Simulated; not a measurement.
The compound is VS2 (1H sheet).

The cell holds 3 atoms: 1 V and 2 S. Its edges and angles: a = 3.167 Å, b = 3.167 Å, c = 30.002 Å, α = 90.0°, β = 90.0°, γ = 120.0°. Vacuum lies along c.

```
V S
1.0
    -2.74233    1.58328    0.00000
     0.00000   -3.16657    0.00000
     0.00000    0.00000   30.00174
V S
1 2
Direct
  0.00000 0.00000 0.31316
  0.33333 0.66667 0.36257
  0.33333 0.66667 0.26375
```

The structure was relaxed with PBE. The structure was generated from a model, not taken from a measurement. The runs that relaxed it are not among those shown. The program's search for lower electronic states was switched off, so nothing shows that the state found is the lowest. PAW set soft_2, made with PBE.

A constrained-RPA run (non-magnetic PBE; V d, bands v1 to c4, 6×6×1 mesh, medium accuracy) builds 5 functions on bands 4.2 eV wide, with 1.0 electrons in the window. The bare on-site interaction is 12.7 eV and the bare J 0.40 eV.

Question: Estimate U, U′ and J.

On the V d shell, U = 2.52 eV (20 % of the bare value), U′ = 1.95 eV, J = 0.26 eV.

The parent state is non-magnetic and the interaction static (zero frequency); U depends on the window and the orbitals, so it belongs to this model alone.

Cost of the run (SCF and constrained RPA, PBE, VS2, 3 atoms, k-mesh 12×12×1, cutoff 420 eV, screening k-mesh 6×6×1): 1.7 min of wall time on 4 threads of Arm Neoverse V2, shared host.

[Paths, hosts, dates, memory and timing lines, banners, echoed tables and standing remarks are left out of the program output.]

[Logs are printed without paths, hosts, clocks, repeated set-up lines and the standing remarks that a program may print on its own settings, such as how far it seeks lower states.]

[Runs of the session that timed out or met a known fault of the program may be left out.]

[Hosts, paths, dates, database ids (printed as entryN), source tags and the programs' standing remarks are cut or masked in the printed files.]
